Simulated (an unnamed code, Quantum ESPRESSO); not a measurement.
# silicene, 1 layer: the upper vacuum line at the top atoms, over the zero at a withheld member of a series

**Set-up.** Quantum ESPRESSO 7.5, PBE, PseudoDojo fully relativistic norm-conserving. Cell and atoms are relaxed without a field with a D3(BJ) correction and then held. Sawtooth field with dipole correction, 17 Å of vacuum in the starting cell, Fermi-Dirac smearing of 0.002 Ry; bands along a path at each field. Spin-orbit coupling with fully relativistic files. The series steps the field along the normal.

| field along the normal | upper vacuum line at the top atoms, over the zero (eV) |
| --- | --- |
| 0 V/Å | 4.595 |
| 0.1 V/Å | 4.453 |
| 0.2 V/Å | 4.313 |
| 0.3 V/Å | 4.175 |

To predict: What is the upper vacuum line at the top atoms, over the zero at 0.4 V/Å?

**Worked estimate.** The rows at 0.2 V/Å and 0.3 V/Å give a slope of (4.175 − (4.313))/(0.3 − (0.2)) = −1.38, so a straight line gives 4.037 eV. A parabola through these and the row at 0.1 V/Å gives 4.039 eV.

**The withheld run.** 4.037 eV. The line misses by 0.000 and the parabola by +0.002 eV. Both misses are under 5 % of the step from the nearer row.

**Limits.** Ions are held; semilocal gaps are too small; in strong fields empty levels can belong to the vacuum; one stacking. Members without a usable value, or on the other side of zero field or charge, are not listed.

Wall times in the study that this comes from, which may hold more runs than are used here (Si, 2 atoms), all on 4 MPI ranks of Arm Neoverse V2, shared host:

| program | run | level | k-mesh | cutoff | runs | wall time |
| --- | --- | --- | --- | --- | --- | --- |
| Quantum ESPRESSO's pw.x | SCF | PBE, spin-orbit | 6×6×1 | 28 Ry | 7 | 8.8 to 10 s each |
| Quantum ESPRESSO's pp.x | post-processing | PBE | – | – | 7 | 0.7 to 0.72 s each |
| Quantum ESPRESSO's pw.x | bands at fixed density | PBE, spin-orbit | – | 28 Ry | 7 | 12 to 13 s each |

Each time is that of one step. Some steps read the files of earlier runs, which need not all be listed here.
